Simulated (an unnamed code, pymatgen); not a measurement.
# What does Ba3Tl2Pb2 look like in a diffractometer?

Space group Immm (no. 71), a = 4.8552 Å, b = 5.1357 Å, c = 21.6295 Å.

```
site  atom    x    y       z
  4i    Pb  1/2  1/2  0.8525
  4j    Tl    0  1/2  0.9342
  4i    Ba  1/2  1/2  0.6827
  2b    Ba  1/2    0       0
```

The structure is made up (other elements in a known structure type) and was relaxed with DFT (PBEsol) in that symmetry; it need not be stable.

Q: Which lines appear with neutrons of λ = 2.0775 Å between 0° and 55°, and how strong are they (lines of intensity 0.1 or more; no thermal factor)?

| 2θ (°) | d (Å) | I | hkl |
| --- | --- | --- | --- |
| 11.023 | 10.8148 | 7.4 | 002 |
| 22.151 | 5.4074 | 13.7 | 004 |
| 23.997 | 4.9968 | 42.4 | 011 |
| 25.332 | 4.7373 | 1.7 | 101 |
| 28.757 | 4.1830 | 4.8 | 013 |
| 29.895 | 4.0272 | 6.2 | 103 |
| 33.494 | 3.6049 | 6.4 | 006 |
| 34.246 | 3.5281 | 2.6 | 110 |
| 36.081 | 3.3541 | 100.0 | 112 |
| 36.596 | 3.3086 | 32.4 | 015 |
| 37.521 | 3.2298 | 0.6 | 105 |
| 41.164 | 2.9548 | 40.5 | 114 |
| 45.188 | 2.7037 | 4.0 | 008 |
| 46.199 | 2.6477 | 0.1 | 017 |
| 46.966 | 2.6068 | 67.1 | 107 |
| 47.722 | 2.5678 | 48.4 | 020 |
| 48.656 | 2.5215 | 68.8 | 116 |
| 49.135 | 2.4984 | 0.9 | 022 |
| 50.668 | 2.4276 | 43.8 | 200 |
| 52.022 | 2.3686 | 0.8 | 202 |
| 53.207 | 2.3196 | 5.5 | 024 |
| 54.791 | 2.2575 | 0.9 | 121 |

The strongest lines are 112 at 36.08°, 116 at 48.66° and 107 at 46.97°. These are simulated lines (pymatgen; kinematic powder neutron diffraction, constant wavelength, bound coherent scattering lengths of natural elements, Lorentz factor 1/(sin² θ cos θ), nuclear scattering alone).

Intensity goes as |F|² × multiplicity × Lorentz factor, with F = Σ b exp(−B s²) × Σ exp 2πi(hx + ky + lz) over the elements, s = sin θ/λ (b in fm):

| hkl | s (Å⁻¹) | Pb: b·T × phase sum | Tl: b·T × phase sum | Ba: b·T × phase sum | abs F | m | L | I |
| --- | --- | --- | --- | --- | --- | --- | --- | --- |
| 112 | 0.149 | 9.40 × (-1.12) | 8.78 × (-2.71) | 5.07 × (-4.65) | 57.8 | 8 | 11.0 | 100.0 |
| 013 | 0.120 | 9.40 × (3.74) | 8.78 × (-1.30) | 5.07 × (-1.82) | 14.6 | 4 | 16.7 | 4.8 |
| 011 | 0.100 | 9.40 × (-2.40) | 8.78 × (-3.66) | 5.07 × (3.64) | 36.3 | 4 | 23.7 | 42.4 |

For 112, |F| is 56 % of what all atoms in phase would give; for 013 it is 14 %.

Run times and hardware (Ba3Tl2Pb2), all on 4 threads of Arm Neoverse V2, shared host:

| program | run | level | atoms | k-mesh | cutoff | wall time |
| --- | --- | --- | --- | --- | --- | --- |
| pymatgen | neutron powder pattern | – | – | – | – | 1.2 s |
| unnamed code | cell relaxation | PBEsol | 7 | 8×8×8 | 420 eV | 1.9 min |

[Logs are printed without paths, hosts, clocks, repeated set-up lines and the standing remarks that a program may print on its own settings, such as how far it seeks lower states.]

[A formula made up here can match a known compound.]
